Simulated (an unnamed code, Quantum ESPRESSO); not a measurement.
# honeycomb BP, 1 layer: biaxial strain by an ASE script, part 2 of 2

Aim: band edges, gap and stiffness of honeycomb BP, 1 layer under biaxial strain.

Quantum ESPRESSO 7.5; plane-wave DFT, PBE, GBRV ultrasoft pseudopotentials; geometry by the unnamed code with PAW datasets.

So far: Set-up; Relaxation with the unnamed code.

### Step 3. The script

Under ESM bc1 levels count from the vacuum, or from the mean of the two vacuum levels where the sheet has a dipole, so band edges at unlike strains can be compared.

Level of this step: plane-wave DFT, PBE, GBRV ultrasoft pseudopotentials (Quantum ESPRESSO 7.5).

File run.py:

```python
import json
import numpy as np
from ase import Atoms
from ase.calculators.espresso import Espresso, EspressoProfile

profile = EspressoProfile(command='mpirun -n 2 pw.x -nk 2', pseudo_dir='../pseudo')
pseudopotentials = {'B': 'b_pbe_v1.4.uspp.F.UPF', 'P': 'p_pbe_v1.5.uspp.F.UPF'}
system = {'ecutwfc': 40, 'ecutrho': 200, 'occupations': 'smearing', 'smearing': 'fd', 'degauss': 0.002}


def calculator(name, kpts, **extra):
    data = dict(control=dict(tprnfor=True, verbosity='high', disk_io='none'),
                system=system | extra,
                electrons=dict(conv_thr=1e-09, mixing_beta=0.4, mixing_mode='plain',
                               electron_maxstep=100))
    return Espresso(profile=profile, directory=name, pseudopotentials=pseudopotentials, kpts=kpts, input_data=data)


def centre(atoms):
    z = atoms.positions[:, 2]
    atoms.positions[:, 2] -= (z.max() + z.min()) / 2  # ESM wants the slab about z = 0
    return atoms

sheet = Atoms(
    ['P', 'B'],
    scaled_positions=[
        [0.6666666667, 0.3333333333, 0.4999999850],
        [0.3333333333, 0.6666666667, 0.5000000150]],
    cell=[
        [3.213990837762, 0.000000000000, 0.000000000000],
        [-1.606995418881, 2.783397713032, 0.000000000000],
        [0.000000000000, 0.000000000000, 15.000000000000]],
    pbc=True)

rows = []
for strain in [-0.03, -0.015, 0.0, 0.015, 0.03]:
    atoms = sheet.copy()
    atoms.set_cell(sheet.cell.array * [[1 + strain], [1 + strain], [1]], scale_atoms=True)
    atoms = centre(atoms)
    atoms.calc = calculator(f's{strain:+.3f}', (12, 12, 1), assume_isolated='esm', esm_bc='bc1', nbnd=8)
    energy = atoms.get_potential_energy()
    levels = np.array([atoms.calc.get_eigenvalues(kpt=i) for i in range(len(atoms.calc.get_ibz_k_points()))])
    top, bottom = levels[:, 3].max(), levels[:, 4].min()
    direct = (levels[:, 4] - levels[:, 3]).min()
    rows.append([strain, energy, top, bottom, direct])
    print(f'strain {strain:+.3f}: E = {energy:.5f} eV, valence top {top:.3f}, conduction bottom {bottom:.3f}, '
          f'gap {bottom - top:.3f}, least direct gap {direct:.3f} eV')

x, energy, top, bottom, direct = np.array(rows).T
area = np.linalg.norm(np.cross(*sheet.cell[:2]))
stiffness = np.polyfit(x, energy, 2)[0] / area * 16.0218  # C11 + C12, heights clamped
print(f'valence and conduction edges move by {np.polyfit(x, top, 1)[0]:.2f} and {np.polyfit(x, bottom, 1)[0]:.2f} eV per unit biaxial strain')
print(f'C11 + C12 with clamped heights: {stiffness:.1f} N/m')
json.dump(dict(rows=rows, stiffness=stiffness), open('result.json', 'w'))
```

Launch:

```bash
> OMP_NUM_THREADS=1 python run.py
```

Log:

```text
strain -0.030: E = -298.10612 eV, valence top -4.961, conduction bottom -4.164, gap 0.797, least direct gap 0.797 eV
strain -0.015: E = -298.18088 eV, valence top -5.047, conduction bottom -4.193, gap 0.854, least direct gap 0.854 eV
strain +0.000: E = -298.20342 eV, valence top -5.125, conduction bottom -4.221, gap 0.904, least direct gap 0.904 eV
strain +0.015: E = -298.17973 eV, valence top -5.196, conduction bottom -4.248, gap 0.947, least direct gap 0.947 eV
strain +0.030: E = -298.11513 eV, valence top -5.260, conduction bottom -4.276, gap 0.985, least direct gap 0.985 eV
valence and conduction edges move by -4.98 and -1.85 eV per unit biaxial strain
C11 + C12 with clamped heights: 184.7 N/m
```

Hardware: 2 MPI ranks of Arm Neoverse V1, shared host.

The input that ASE wrote for the first run, and its log:

```
&CONTROL
   verbosity        = 'high'
   tprnfor          = .true.
   disk_io          = 'none'
   pseudo_dir       = '../pseudo'
/
&SYSTEM
   nbnd             = 8
   ecutwfc          = 40
   ecutrho          = 200
   occupations      = 'smearing'
   degauss          = 0.002
   smearing         = 'fd'
   assume_isolated  = 'esm'
   esm_bc           = 'bc1'
   ntyp             = 2
   nat              = 2
   ibrav            = 0
/
&ELECTRONS
   electron_maxstep = 100
   conv_thr         = 1e-09
   mixing_mode      = 'plain'
   mixing_beta      = 0.4
/
&IONS
/
&CELL
/
&FCP
/
&RISM
/
ATOMIC_SPECIES
P 30.973761998 p_pbe_v1.5.uspp.F.UPF
B 10.81 b_pbe_v1.4.uspp.F.UPF

K_POINTS automatic
12 12 1  0 0 0

CELL_PARAMETERS angstrom
3.11757111262914 0.00000000000000 0.00000000000000
-1.55878555631457 2.69989578164104 0.00000000000000
0.00000000000000 0.00000000000000 15.00000000000000

ATOMIC_POSITIONS angstrom
P 1.5587855565 0.8999652605 -0.0000002250  
B -0.0000000002 1.7999305212 0.0000002250
```

```text
Program PWSCF v.7.5 starts
[citation notice left out]

     Parallel version (MPI & OpenMP), running on       2 processor cores
     Number of MPI processes:                 2
     Threads/MPI process:                     1

     MPI processes distributed on     1 nodes
[... 1 line left out ...]

Warning: card &CELL ignored
Warning: card &FCP ignored
Warning: card &RISM ignored

     Current dimensions of program PWSCF are:
     Max number of different atomic species (ntypx) = 10
     Max number of k-points (npk) =  40000
     Max angular momentum in pseudopotentials (lmaxx) =  4
     Message from routine setup:
     using ibrav=0 with symmetry is DISCOURAGED, use correct ibrav instead

     K-points division:     npool     =       2
     Subspace diagonalization in iterative solution of the eigenvalue problem:
     a serial algorithm will be used

     G-vector sticks info
     --------------------
     sticks:   dense  smooth     PW     G-vecs:    dense   smooth      PW
     Sum         475     379    121                40633    29101    5079

     Using Slab Decomposition

     bravais-lattice index     =            0
     lattice parameter (alat)  =       5.8914  a.u.
     unit-cell volume          =     852.0228 (a.u.)^3
     number of atoms/cell      =            2
     number of atomic types    =            2
     number of electrons       =         8.00
     number of Kohn-Sham states=            8
     kinetic-energy cutoff     =      40.0000  Ry
     charge density cutoff     =     200.0000  Ry
     scf convergence threshold =      1.0E-09
     mixing beta               =       0.4000
     number of iterations used =            8  plain     mixing
     Exchange-correlation=  SLA  PW   PBX  PBC
                           (   1   4   3   4   0   0   0)

     Effective Screening Medium Method
     =================================
     Boundary Conditions: Vacuum-Slab-Vacuum
     total charge in unit cell        =   0.0000
     grid points for fit at edges     =        4

[... 10 lines left out ...]
     PseudoPot. # 1 for P  read from file:
     ../pseudo/p_pbe_v1.5.uspp.F.UPF
     Pseudo is Ultrasoft + core correction, Zval =  5.0
     Generated by new atomic code, or converted to UPF format
     Using radial grid of  903 points,  6 beta functions with:
                l(1) =   0
                l(2) =   0
                l(3) =   1
                l(4) =   1
                l(5) =   2
                l(6) =   2
     Q(r) pseudized with  8 coefficients,  rinner =    1.300   1.300   1.300
                                                       1.300   1.300

     PseudoPot. # 2 for B  read from file:
     ../pseudo/b_pbe_v1.4.uspp.F.UPF
     Pseudo is Ultrasoft + core correction, Zval =  3.0
     Generated by new atomic code, or converted to UPF format
     Using radial grid of  781 points,  4 beta functions with:
                l(1) =   0
[... 440 lines left out ...]
[... 1 line left out ...]
------------------
[... 1 line left out ...]

     negative rho (up, down):  1.142E-04 0.000E+00

[... 1 line left out ...]

     total energy              =     -21.91039750 Ry
     estimated scf accuracy    <       0.00000004 Ry

     iteration # 14     ecut=    40.00 Ry     beta= 0.40
[... 1 line left out ...]

[... 1 line left out ...]
------------------
[... 1 line left out ...]

     negative rho (up, down):  1.142E-04 0.000E+00

[... 1 line left out ...]

     End of self-consistent calculation

          k = 0.0000 0.0000 0.0000 (  3603 PWs)   bands (ev):

   -19.1489  -9.5125  -6.6003  -6.6003  -1.4128  -0.1439  -0.0683  -0.0683

     occupation numbers
     1.0000   1.0000   1.0000   1.0000   0.0000   0.0000   0.0000   0.0000

[... 72 lines left out ...]

     the Fermi energy is    -4.5627 ev

!    total energy              =     -21.91039751 Ry
     estimated scf accuracy    <          3.4E-10 Ry
     smearing contrib. (-TS)   =      -0.00000000 Ry
     internal energy E=F+TS    =     -21.91039751 Ry

     The total energy is F=E-TS. E is the sum of the following terms:
     one-electron contribution =      37.42451656 Ry
     hartree contribution      =     -18.20153123 Ry
     xc contribution           =      -8.96371342 Ry
     ewald contribution        =     -32.16966941 Ry

     convergence has been achieved in  14 iterations

     negative rho (up, down):  1.142E-04 0.000E+00

     Forces acting on atoms (cartesian axes, Ry/au):

     atom    1 type  1   force =     0.00000000    0.00000000    0.00000000
     atom    2 type  2   force =     0.00000000    0.00000000    0.00000000
     The non-local contrib.  to forces
     atom    1 type  1   force =     0.00000000    0.00000000    0.00000000
     atom    2 type  2   force =     0.00000000    0.00000000    0.00000000
     The ionic contribution  to forces
     atom    1 type  1   force =    -0.00000000    0.00000000   -0.00000289
     atom    2 type  2   force =     0.00000000   -0.00000000    0.00000289
     The local contribution  to forces
     atom    1 type  1   force =    -0.00000000    0.00000000    0.00000337
     atom    2 type  2   force =     0.00000000   -0.00000000   -0.00000347
     The core correction contribution to forces
     atom    1 type  1   force =     0.00000000   -0.00000000   -0.00000006
     atom    2 type  2   force =    -0.00000000    0.00000000   -0.00000002
     The Hubbard contrib.    to forces
     atom    1 type  1   force =     0.00000000    0.00000000    0.00000000
     atom    2 type  2   force =     0.00000000    0.00000000    0.00000000
     The SCF correction term to forces
     atom    1 type  1   force =    -0.00000000    0.00000000    0.00000000
     atom    2 type  2   force =     0.00000000   -0.00000000   -0.00000000

     Total force =     0.000000     Total SCF correction =     0.000000
     Message from routine punch:
     Nothing written, as per user request (disk_io='none')

[... 1 line left out ...]

[... 1 line left out ...]

[... 1 line left out ...]

[... 3 lines left out ...]

[... 1 line left out ...]

[... 2 lines left out ...]

[... 1 line left out ...]

[... 1 line left out ...]

=------------------------------------------------------------------------------=
   JOB DONE.
=------------------------------------------------------------------------------=
```

This step gave:

- biaxial stiffness: 184.7 N/m

Table of band edge from the vacuum level by biaxial strain:

```csv
biaxial strain (%),valence top (eV),conduction bottom (eV)
-3.00,-4.96,-4.16
-1.50,-5.05,-4.19
0.00,-5.12,-4.22
1.50,-5.20,-4.25
3.00,-5.26,-4.28
```

Gap against biaxial strain:

```csv
biaxial strain (%),on the mesh (eV),least direct (eV)
-3.00,0.797,0.797
-1.50,0.854,0.854
0.00,0.904,0.904
1.50,0.947,0.947
3.00,0.985,0.985
```

The energy over the lowest by biaxial strain:

```csv
biaxial strain (%),energy over the lowest (meV)
-3.00,97.3
-1.50,22.5
0.00,0
1.50,23.7
3.00,88.3
```

### Step 4. The script: vdW-DF-cx, GBRV ultrasoft

Level of this step: plane-wave DFT, vdW-DF-cx, GBRV ultrasoft pseudopotentials made under PBE (Quantum ESPRESSO 7.5). input_dft overrides the functional of the files.

run.py, as its differences from the input of step 3:

```diff
@@ -7,3 +7,3 @@
 pseudopotentials = {'B': 'b_pbe_v1.4.uspp.F.UPF', 'P': 'p_pbe_v1.5.uspp.F.UPF'}
-system = {'ecutwfc': 40, 'ecutrho': 200, 'occupations': 'smearing', 'smearing': 'fd', 'degauss': 0.002}
+system = {'ecutwfc': 40, 'ecutrho': 200, 'input_dft': 'vdw-df-cx', 'occupations': 'smearing', 'smearing': 'fd', 'degauss': 0.002}
```

Launch:

```bash
> OMP_NUM_THREADS=1 python run.py
```

Log:

```text
strain -0.030: E = -297.75246 eV, valence top -5.047, conduction bottom -4.241, gap 0.806, least direct gap 0.806 eV
strain -0.015: E = -297.82074 eV, valence top -5.131, conduction bottom -4.267, gap 0.864, least direct gap 0.864 eV
strain +0.000: E = -297.83705 eV, valence top -5.206, conduction bottom -4.293, gap 0.913, least direct gap 0.913 eV
strain +0.015: E = -297.80746 eV, valence top -5.275, conduction bottom -4.318, gap 0.957, least direct gap 0.957 eV
strain +0.030: E = -297.73735 eV, valence top -5.337, conduction bottom -4.343, gap 0.994, least direct gap 0.994 eV
valence and conduction edges move by -4.83 and -1.71 eV per unit biaxial strain
C11 + C12 with clamped heights: 183.5 N/m
```

Read from the output:

```
biaxial stiffness : 183.5 N/m
```

The band edge from the vacuum level by biaxial strain:

```csv
biaxial strain (%),valence top (eV),conduction bottom (eV)
-3.00,-5.05,-4.24
-1.50,-5.13,-4.27
0.00,-5.21,-4.29
1.50,-5.28,-4.32
3.00,-5.34,-4.34
```

Table of gap by biaxial strain:

```csv
biaxial strain (%),on the mesh (eV),least direct (eV)
-3.00,0.806,0.806
-1.50,0.864,0.864
0.00,0.913,0.913
1.50,0.957,0.957
3.00,0.994,0.994
```

Table of energy over the lowest by biaxial strain:

```csv
biaxial strain (%),energy over the lowest (meV)
-3.00,84.6
-1.50,16.3
0.00,0
1.50,29.6
3.00,99.7
```

### Step 5. A check by hand

Under equal strain ε in the plane, E = A (C11 + C12) ε². From the points at ±1.5 %: d²E/dε² = (22.54 + 23.69 − 2 × 0.00) meV / 0.015² = 205 eV, and 205/(2 × 8.946 Å²) × 16.02 = 184 N/m.

### Step 6. What came out

* C11 + C12, heights clamped, PBE, GBRV ultrasoft: 185 N/m
* gap on the mesh at zero strain, PBE, GBRV ultrasoft: 0.90 eV
* valence top below the vacuum at zero strain, PBE, GBRV ultrasoft: 5.12 eV
* shift of the valence top per unit biaxial strain, PBE, GBRV ultrasoft: -5.0 eV
* shift of the conduction bottom per unit biaxial strain, PBE, GBRV ultrasoft: -1.9 eV
* C11 + C12, heights clamped, vdW-DF-cx, GBRV ultrasoft (made under PBE): 183 N/m
* gap on the mesh at zero strain, vdW-DF-cx, GBRV ultrasoft (made under PBE): 0.91 eV
* valence top below the vacuum at zero strain, vdW-DF-cx, GBRV ultrasoft (made under PBE): 5.21 eV
* shift of the valence top per unit biaxial strain, vdW-DF-cx, GBRV ultrasoft (made under PBE): -4.8 eV
* shift of the conduction bottom per unit biaxial strain, vdW-DF-cx, GBRV ultrasoft (made under PBE): -1.7 eV

In words: The sheet's biaxial stiffness comes to 185 N/m and its gap at zero strain to 0.90 eV (PBE, GBRV ultrasoft). From −3 % to +3 % the gap on the mesh goes from 0.80 to 0.98 eV; it is direct at every strain. Semilocal gaps are too small.

[Logs are printed without paths, hosts, clocks, repeated set-up lines and the standing remarks that a program may print on its own settings, such as how far it seeks lower states.]

[Hosts, paths, dates, database ids (printed as entryN), source tags and the programs' standing remarks are cut or masked in the printed files.]

[Maps of the electrostatic potential energy from the unnamed code leave out the sawtooth potential of an applied field or a dipole correction, so their vacuum need not be flat; planar profiles and work functions include it.]
